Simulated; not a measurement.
# LiF (001) on BaMoO3(001): work function and capacitance, part 2 of 3

Aim: how a film of LiF (001) changes the work function of BaMoO3(001), and how thick it looks to a field.

Plane-wave DFT, PBE, built-in PAW.

So far, work function, upper face (eV): step 2 (the bare metal) 3.31; step 3 (19 atoms, units 1) 3.27.

## (6) Film on the metal, relaxed, 23 atoms, units 2

System of this step: 2 units of LiF (001) on BaMoO3(001). The cell holds 23 atoms: 3 Ba, 9 O, 3 Mo, 4 Li and 4 F. Its edges and angles: a = 4.030 Å, b = 4.030 Å, c = 32.351 Å, α = 90.0°, β = 90.0°, γ = 90.0°. Regions: metal, 15 atoms (3 Ba, 9 O and 3 Mo); film, 8 atoms (4 Li and 4 F). Vacuum lies along c.

The next thickness, treated alike, to see whether the work function has settled and what the added layers screen.

The input, input.yaml:

```yaml
crystal:
  lattice:
    - [4.0300000026, 0.0, 0.0]
    - [0.0, 4.0300000026, 0.0]
    - [0.0, 0.0, 32.3505446525]
  atoms:
    - { symbol: Ba, position: [0.0, 0.0, 0.2782024259] }
    - { symbol: O, position: [0.5, 0.5, 0.2782024259] }
    - { symbol: Mo, position: [0.5, 0.5, 0.3407673363] }
    - { symbol: O, position: [0.0, 0.5, 0.3407673363] }
    - { symbol: O, position: [0.5, 0.0, 0.3407673363] }
    - { symbol: Ba, position: [0.0, 0.0, 0.4033322468] }
    - { symbol: O, position: [0.5, 0.5, 0.4033322468] }
    - { symbol: Mo, position: [0.5, 0.5, 0.4658971573] }
    - { symbol: O, position: [0.0, 0.5, 0.4658971573] }
    - { symbol: O, position: [0.5, 0.0, 0.4658971573] }
    - { symbol: Ba, position: [0.0, 0.0, 0.5284620678] }
    - { symbol: O, position: [0.5, 0.5, 0.5284620678] }
    - { symbol: Mo, position: [0.5, 0.5, 0.5910269783] }
    - { symbol: O, position: [0.0, 0.5, 0.5910269783] }
    - { symbol: O, position: [0.5, 0.0, 0.5910269783] }
    - { symbol: Li, position: [0.5, 0.0, 0.6595111421] }
    - { symbol: Li, position: [0.0, 0.5, 0.6595111421] }
    - { symbol: F, position: [0.5, 0.5, 0.6595111421] }
    - { symbol: F, position: [0.0, 0.0, 0.6595111421] }
    - { symbol: Li, position: [0.5, 0.5, 0.7217975741] }
    - { symbol: Li, position: [0.0, 0.0, 0.7217975741] }
    - { symbol: F, position: [0.5, 0.0, 0.7217975741] }
    - { symbol: F, position: [0.0, 0.5, 0.7217975741] }
kpoints:
  mp_grid: { grid: [8, 8, 1] }
hamiltonian:
  xc: pbe
scf:
  occupations: { method: fermi_dirac, width: 0.1 }
  convergence: { dr2_threshold: 1.0e-09 }
efield:
  axis: 3
  dipole_correction: true
  ramp_position: 0.97
  ramp_width: 0.06
relax:
  f_tol: 0.01
  max_steps: 90
  constraints: [{ sites: [0, 1, 2, 3, 4, 5, 6] }]
output:
  dos: { projected: true, e_range: [-8, 6] }
  bader: true
  write_potential: true
  write_density: true
  volumetric_format: npy
  elf: true
```

Started as:

```console
$ dft run input.yaml --threads 4 --pin off --max-ram 12288MiB --backend cpu --events-out ev --progress --plain --runs-dir out
```

Wall time 5.7 min (4 threads of Arm Neoverse V1, shared host); peak memory 1.9 GiB.

Step by step:

```csv
step,energy less that of the first step (eV),largest force component (eV/Å)
1,0.0000,1.8174
2,-0.0878,0.6875
3,-0.1522,0.1992
4,-0.1699,0.1466
5,-0.1760,0.0761
6,-0.1779,0.0276
7,-0.1781,0.0211
8,-0.1782,0.0100
9,-0.1782,0.0026
```

Forces are held to the 8 operations that the run works with; a distortion that breaks them can't arise in this run.

The atoms that moved most (Å):

```csv
atom,dx,dy,dz,length
F19,0.000,0.000,0.201,0.201
Li20,0.000,0.000,0.187,0.187
F22,0.000,0.000,0.176,0.176
F23,0.000,0.000,0.176,0.176
Ba11,0.000,0.000,0.078,0.078
Li21,0.000,0.000,0.074,0.074
Mo13,0.000,0.000,-0.057,0.057
F18,0.000,0.000,-0.047,0.047
```

The relaxed structure:

```cif
data_structure
_symmetry_space_group_name_H-M 'P 1'
_symmetry_Int_Tables_number 1
_cell_length_a 4.0300
_cell_length_b 4.0300
_cell_length_c 32.3505
_cell_angle_alpha 90.000
_cell_angle_beta 90.000
_cell_angle_gamma 90.000
_cell_volume 525.40
loop_
_atom_site_label
_atom_site_type_symbol
_atom_site_fract_x
_atom_site_fract_y
_atom_site_fract_z
_atom_site_occupancy
Ba1 Ba 0.00000 0.00000 0.27820 1
O2 O 0.50000 0.50000 0.27820 1
Mo3 Mo 0.50000 0.50000 0.34077 1
O4 O 0.00000 0.50000 0.34077 1
O5 O 0.50000 0.00000 0.34077 1
Ba6 Ba 0.00000 0.00000 0.40333 1
O7 O 0.50000 0.50000 0.40333 1
Mo8 Mo 0.50000 0.50000 0.46545 1
O9 O 0.00000 0.50000 0.46567 1
O10 O 0.50000 0.00000 0.46567 1
Ba11 Ba 0.00000 0.00000 0.53086 1
O12 O 0.50000 0.50000 0.52793 1
Mo13 Mo 0.50000 0.50000 0.58927 1
O14 O 0.00000 0.50000 0.59164 1
O15 O 0.50000 0.00000 0.59164 1
Li16 Li 0.50000 0.00000 0.66094 1
Li17 Li 0.00000 0.50000 0.66094 1
F18 F 0.50000 0.50000 0.65805 1
F19 F 0.00000 0.00000 0.66572 1
Li20 Li 0.50000 0.50000 0.72757 1
Li21 Li 0.00000 0.00000 0.72407 1
F22 F 0.50000 0.00000 0.72723 1
F23 F 0.00000 0.50000 0.72723 1
```

This step gave:

| Quantity | Value |
| --- | --- |
| energy at zero smearing | -41899.8764 eV |
| work function, upper face | 2.750 eV |
| work function, lower face | 1.689 eV |
| dipole along the normal | -0.09525 e·Å |
| step between the vacuum levels | 1.062 eV |

The density of states has structure finer than the step of the table below, so its rows give means over 0.25 eV, whole bins alone (the curve runs from -8 to 2 eV). Peaks (eV: height): -7.960: 32.9, -6.000: 32.4, -5.400: 27.1, -5.120: 29.4, -4.950: 30.3, -4.840: 32.8, -4.070: 28.9.

Table of density of states by energy, zero at the Fermi level; means over each step:

energy (eV), density of states (states/eV a cell) and a bar:
```
    -7.75        8.2 ##########
    -7.50       17.2 ####################
    -7.25       12.4 ##############
    -7.00        7.6 #########
    -6.75        8.5 ##########
    -6.50       15.1 ##################
    -6.25       18.6 ######################
    -6.00       25.8 ##############################
    -5.75       23.6 ###########################
    -5.50       21.3 #########################
    -5.25       20.7 ########################
    -5.00       25.0 #############################
    -4.75       13.0 ###############
    -4.50        7.3 ########
    -4.25       18.5 ######################
    -4.00       19.1 ######################
    -3.75       15.1 ##################
    -3.50       10.8 #############
    -3.25        9.8 ###########
    -3.00        2.4 ###
    -2.75        0.5 #
    -2.50        0.0 
    -2.25        0.0 
    -2.00        0.0 
    -1.75        0.1 
    -1.50        0.9 #
    -1.25        3.6 ####
    -1.00        2.7 ###
    -0.75        2.5 ###
    -0.50        4.4 #####
    -0.25        6.2 #######
     0.00        5.6 #######
     0.25        8.8 ##########
     0.50       12.7 ###############
     0.75       11.7 ##############
     1.00        8.6 ##########
     1.25        6.5 ########
     1.50        3.2 ####
     1.75        4.2 #####
```

Projected DOS per atom over height of the atomic layer and energy from the Fermi level. Layers: BaO MoO2 BaO MoO2 BaO MoO2 Li2F2 Li2F2 from below.

Values in states/eV, 22 rows by 8 columns, each cell a mean:
```
0.23 0.12 0.03 0.17 0.03 0.26 0.01 0.01
0.22 0.31 0.09 0.45 0.10 0.49 0.00 0.00
0.29 0.88 0.16 0.79 0.14 1.04 0.01 0.00
0.31 1.05 0.24 1.12 0.21 0.77 0.01 0.00
0.16 0.57 0.04 0.41 0.08 0.61 0.01 0.00
0.10 0.49 0.03 0.38 0.08 0.47 0.01 0.00
0.03 0.20 0.01 0.36 0.00 0.30 0.00 0.00
0.03 0.15 0.01 0.29 0.00 0.20 0.00 0.00
0.00 0.01 0.00 0.01 0.00 0.00 0.00 0.00
0.00 0.00 0.00 0.00 0.00 0.00 0.00 0.00
0.07 0.01 0.00 0.00 0.00 0.16 0.00 0.00
1.61 0.43 0.17 0.23 0.05 0.41 0.00 0.00
1.30 0.68 0.55 1.01 0.77 1.14 0.03 0.00
1.44 0.91 1.40 1.36 0.83 1.32 0.09 0.01
0.28 0.78 0.31 0.71 0.19 0.55 0.13 0.24
0.36 0.85 0.24 0.57 0.37 1.17 1.18 2.14
0.24 0.93 0.44 0.88 0.75 1.14 1.01 1.40
0.24 1.62 1.11 1.45 1.31 0.71 0.82 1.18
0.16 0.89 0.48 0.74 0.59 0.71 0.46 1.17
0.05 0.75 0.39 0.67 0.21 0.36 0.19 0.19
0.06 0.30 0.67 0.66 0.36 0.75 1.39 0.09
0.01 0.91 0.14 0.76 0.37 0.61 1.17 0.08
```
Columns: height of the atomic layer (Å) from 9 to 23.5 (not evenly spaced); rows upwards: energy from the Fermi level (eV) from -7.95 to 1.95.

ELF in the ca plane at fractional y = 0.500, with atoms of O and Mo and Li and F within 0.2 Å of it. It is the smooth field of the valence electrons, not physical close to the nuclei.

Values, 6 rows by 16 columns, each cell a mean:
```
0.00 0.01 0.06 0.19 0.14 0.02 0.02 0.07 0.07 0.60 0.69 0.15 0.05 0.58 0.70 0.17
0.00 0.01 0.06 0.17 0.11 0.02 0.12 0.54 0.47 0.24 0.32 0.32 0.47 0.24 0.33 0.30
0.00 0.01 0.06 0.15 0.09 0.02 0.22 0.74 0.66 0.50 0.59 0.55 0.67 0.48 0.60 0.53
0.00 0.01 0.06 0.16 0.09 0.02 0.21 0.74 0.68 0.46 0.57 0.53 0.70 0.44 0.59 0.51
0.00 0.01 0.06 0.18 0.12 0.02 0.08 0.38 0.31 0.28 0.36 0.21 0.30 0.27 0.37 0.21
0.00 0.01 0.06 0.20 0.15 0.02 0.01 0.03 0.06 0.66 0.69 0.18 0.04 0.65 0.68 0.21
```
Columns run along c (16.0 Å, from fractional 0.03 to 0.53 of the cell), rows up along a (4.0 Å). Atoms in or near the plane, at fractional coordinates: O at (0.28, 0.50), Mo at (0.34, 0.50), O at (0.34, 0.00), O at (0.40, 0.50), Mo at (0.47, 0.50), O at (0.47, 0.00).

Electrostatic potential energy in the ca plane at fractional y = 0.500, with atoms of O and Mo and Li and F within 0.2 Å of it. With pseudopotentials it is smooth inside the atoms' cores, unlike the true potential.

Ten even steps from '0' (-65 eV) to '9' (7 eV), each cell a mean:
```
99996337999999973369999999843599865689843599
99999779999999997799999999977899988899987999
99998778999999987789999999877899999999999999
78985235898789852258987898522589977999988899
35861002784358620026853476200268743699865689
24861002674247610016742376100168633599854689
57973014786568730037865687300379855799976799
99987557999999875578999999755789999999999999
99999889999999998899999999988999999999999999
99997558999999985589999999854799976799965799
99995236999999962269999999732599854689733599
```
Columns run along c (16.0 Å, from fractional 0.28 to 0.78 of the cell; values clipped at the 3rd and 97th percentile), rows up along a (4.0 Å). Atoms in or near the plane, at fractional coordinates: Mo at (0.34, 0.50), O at (0.34, 0.00), O at (0.40, 0.50), Mo at (0.47, 0.50), O at (0.47, 0.00), O at (0.53, 0.50), Mo at (0.59, 0.50), O at (0.59, 0.00), Li at (0.66, 0.00), F at (0.66, 0.50), Li at (0.73, 0.50), F at (0.73, 0.00).

Valence density in the ca plane at fractional y = 0.500, with atoms of O and Mo and Li and F within 0.2 Å of it. It is the smooth field of the valence electrons, not physical close to the nuclei.

Ten even steps from '0' (0 e/Å³) to '9' (11 e/Å³), each cell a mean:
```
00001441000000014410000000134200013100147300
00000110000000001100000000011000000000011000
00000000000000000000000000000000000000000000
10001221001100012210001100122100011000000000
42013552013420035530024310255300156200023100
53013553013631135530136310355300179300035100
21002441001310024420013100244200033100001000
00000110000000001100000000011000000000000000
00000000000000000000000000000000000000000000
00001220000000012210000000022100001000023100
00002551000000025520000000145200036200179400
```
Columns run along c (16.0 Å, from fractional 0.28 to 0.78 of the cell), rows up along a (4.0 Å). Atoms in or near the plane, at fractional coordinates: Mo at (0.34, 0.50), O at (0.34, 0.00), O at (0.40, 0.50), Mo at (0.47, 0.50), O at (0.47, 0.00), O at (0.53, 0.50), Mo at (0.59, 0.50), O at (0.59, 0.00), Li at (0.66, 0.00), F at (0.66, 0.50), Li at (0.73, 0.50), F at (0.73, 0.00).

The relaxation took 9 steps and lowered the energy by 0.18 eV; the largest force on the free atoms ends at 0.0026 eV/Å.

The work function is now 2.75 eV, -0.56 eV from the bare metal.

## (7) Single point, 23 atoms, units 2, field 0.1 V/Å

The input, input.yaml:

```yaml
crystal:
  lattice:
    - [4.0300000026, 0.0, 0.0]
    - [0.0, 4.0300000026, 0.0]
    - [0.0, 0.0, 32.3505446525]
  atoms:
    - { symbol: Ba, position: [0.0, 0.0, 0.2782024259] }
    - { symbol: O, position: [0.5, 0.5, 0.2782024259] }
    - { symbol: Mo, position: [0.5, 0.5, 0.3407673363] }
    - { symbol: O, position: [0.0, 0.5, 0.3407673363] }
    - { symbol: O, position: [0.5, 0.0, 0.3407673363] }
    - { symbol: Ba, position: [0.0, 0.0, 0.4033322468] }
    - { symbol: O, position: [0.5, 0.5, 0.4033322468] }
    - { symbol: Mo, position: [0.5, 0.5, 0.4654522279] }
    - { symbol: O, position: [0.0, 0.5, 0.4656664078] }
    - { symbol: O, position: [0.5, 0.0, 0.4656664078] }
    - { symbol: Ba, position: [0.0, 0.0, 0.5308643847] }
    - { symbol: O, position: [0.5, 0.5, 0.527931372] }
    - { symbol: Mo, position: [0.5, 0.5, 0.5892666909] }
    - { symbol: O, position: [0.0, 0.5, 0.591644025] }
    - { symbol: O, position: [0.5, 0.0, 0.591644025] }
    - { symbol: Li, position: [0.5, 0.0, 0.6609431523] }
    - { symbol: Li, position: [0.0, 0.5, 0.6609431523] }
    - { symbol: F, position: [0.5, 0.5, 0.6580458466] }
    - { symbol: F, position: [0.0, 0.0, 0.6657249688] }
    - { symbol: Li, position: [0.5, 0.5, 0.7275700826] }
    - { symbol: Li, position: [0.0, 0.0, 0.7240736313] }
    - { symbol: F, position: [0.5, 0.0, 0.7272255803] }
    - { symbol: F, position: [0.0, 0.5, 0.7272255803] }
kpoints:
  mp_grid: { grid: [8, 8, 1] }
hamiltonian:
  xc: pbe
scf:
  occupations: { method: fermi_dirac, width: 0.1 }
  convergence: { dr2_threshold: 1.0e-10 }
efield:
  axis: 3
  dipole_correction: true
  ramp_position: 0.97
  ramp_width: 0.06
  amplitude: 0.1
output:
  write_potential: true
  write_density: true
  volumetric_format: npy
```

Elapsed: 1.9 min, on 4 threads; peak memory 1.9 GiB; 7.5 min of CPU time.

The dipole is 0.0729 e·Å.

## (8) Atoms held, 23 atoms, units 2, field -0.1 V/Å

input.yaml: that of step 7 with these lines changed.

```diff
@@ -41,3 +41,3 @@
   ramp_width: 0.06
-  amplitude: 0.1
+  amplitude: -0.1
 output:
```

The job ended after 1.8 min (4 threads; peak memory 1.9 GiB).

The dipole is -0.260 e·Å.

## (9) Film on the metal, relaxed, 27 atoms, units 3

System of this step: 3 units of LiF (001) on BaMoO3(001). The cell holds 27 atoms: 3 Ba, 9 O, 3 Mo, 6 Li and 6 F. Cell: a = 4.030 Å, b = 4.030 Å, c = 34.366 Å, α = 90.0°, β = 90.0°, γ = 90.0°. Regions: metal, 15 atoms (3 Ba, 9 O and 3 Mo); film, 12 atoms (6 Li and 6 F). Vacuum lies along c.

The input, input.yaml:

```yaml
crystal:
  lattice:
    - [4.0300000026, 0.0, 0.0]
    - [0.0, 4.0300000026, 0.0]
    - [0.0, 0.0, 34.3655446525]
  atoms:
    - { symbol: Ba, position: [0.0, 0.0, 0.2618902186] }
    - { symbol: O, position: [0.5, 0.5, 0.2618902186] }
    - { symbol: Mo, position: [0.5, 0.5, 0.3207866787] }
    - { symbol: O, position: [0.0, 0.5, 0.3207866787] }
    - { symbol: O, position: [0.5, 0.0, 0.3207866787] }
    - { symbol: Ba, position: [0.0, 0.0, 0.3796831388] }
    - { symbol: O, position: [0.5, 0.5, 0.3796831388] }
    - { symbol: Mo, position: [0.5, 0.5, 0.438579599] }
[... 15 atom lines left out ...]
    - { symbol: Li, position: [0.5, 0.0, 0.7381097814] }
    - { symbol: Li, position: [0.0, 0.5, 0.7381097814] }
    - { symbol: F, position: [0.5, 0.5, 0.7381097814] }
    - { symbol: F, position: [0.0, 0.0, 0.7381097814] }
kpoints:
  mp_grid: { grid: [8, 8, 1] }
hamiltonian:
  xc: pbe
scf:
  occupations: { method: fermi_dirac, width: 0.1 }
  convergence: { dr2_threshold: 1.0e-09 }
efield:
  axis: 3
  dipole_correction: true
  ramp_position: 0.97
  ramp_width: 0.06
relax:
  f_tol: 0.01
  max_steps: 90
  constraints: [{ sites: [0, 1, 2, 3, 4, 5, 6] }]
output:
  write_potential: true
  write_density: true
  volumetric_format: npy
```

Run time: 7.1 min. Hardware: 4 threads; peak memory 2 GiB.

The steps of the relaxation:

```
step  energy less that of the first step (eV)  largest force component (eV/Å)
   1                                   0.0000                          1.8164
   2                                  -0.0974                          0.7048
   3                                  -0.1602                          0.2684
   4                                  -0.1816                          0.1575
   5                                  -0.1916                          0.2211
   6                                  -0.1942                          0.1382
   7                                  -0.1985                          0.0521
   8                                  -0.1988                          0.0234
   9                                  -0.1989                          0.0100
```

Forces are held to the 8 operations that the run works with; a distortion that breaks them can't arise in this run.

The atoms that moved most (Å):

```
atom     dx     dy     dz  length
Li20  0.000  0.000  0.266   0.266
 F27  0.000  0.000  0.242   0.242
 F26  0.000  0.000  0.232   0.232
 F19  0.000  0.000  0.227   0.227
 F22  0.000  0.000  0.169   0.169
 F23  0.000  0.000  0.169   0.169
Li25  0.000  0.000  0.163   0.163
Li24  0.000  0.000  0.163   0.163
```

The relaxation took 9 steps and lowered the energy by 0.20 eV; the largest force on the free atoms ends at 0.0100 eV/Å.

The work function is now 2.83 eV, -0.49 eV from the bare metal.

## (10) Atoms held, 27 atoms, units 3, field 0.1 V/Å

The input, input.yaml:

```yaml
crystal:
  lattice:
    - [4.0300000026, 0.0, 0.0]
    - [0.0, 4.0300000026, 0.0]
    - [0.0, 0.0, 34.3655446525]
  atoms:
    - { symbol: Ba, position: [0.0, 0.0, 0.2618902186] }
    - { symbol: O, position: [0.5, 0.5, 0.2618902186] }
    - { symbol: Mo, position: [0.5, 0.5, 0.3207866787] }
    - { symbol: O, position: [0.0, 0.5, 0.3207866787] }
    - { symbol: O, position: [0.5, 0.0, 0.3207866787] }
    - { symbol: Ba, position: [0.0, 0.0, 0.3796831388] }
    - { symbol: O, position: [0.5, 0.5, 0.3796831388] }
    - { symbol: Mo, position: [0.5, 0.5, 0.4381613839] }
[... 15 atom lines left out ...]
    - { symbol: Li, position: [0.5, 0.0, 0.7428577472] }
    - { symbol: Li, position: [0.0, 0.5, 0.7428577472] }
    - { symbol: F, position: [0.5, 0.5, 0.744854167] }
    - { symbol: F, position: [0.0, 0.0, 0.7451440251] }
kpoints:
  mp_grid: { grid: [8, 8, 1] }
hamiltonian:
  xc: pbe
scf:
  occupations: { method: fermi_dirac, width: 0.1 }
  convergence: { dr2_threshold: 1.0e-10 }
efield:
  axis: 3
  dipole_correction: true
  ramp_position: 0.97
  ramp_width: 0.06
  amplitude: 0.1
output:
  write_potential: true
  write_density: true
  volumetric_format: npy
```

Run time: 3.5 min. Hardware: 4 threads; peak memory 2.2 GiB; 13 min of CPU time.

The dipole is 0.0752 e·Å.

## (11) Single point, 27 atoms, units 3, field -0.1 V/Å

input.yaml: that of step 10 with these lines changed.

```diff
@@ -45,3 +45,3 @@
   ramp_width: 0.06
-  amplitude: 0.1
+  amplitude: -0.1
 output:
```

Wall time 3.2 min (4 threads); peak memory 2.2 GiB; 12 min of CPU time.

The dipole is -0.276 e·Å.

(Continued in part 3 of 3.)

[Logs are printed without paths, hosts, clocks, repeated set-up lines and the standing remarks that a program may print on its own settings, such as how far it seeks lower states.]

[Hosts, paths, dates, database ids (printed as entryN), source tags and the programs' standing remarks are cut or masked in the printed files.]

[Maps of the electrostatic potential energy from the program leave out the sawtooth potential of an applied field or a dipole correction, so their vacuum need not be flat; planar profiles and work functions include it.]
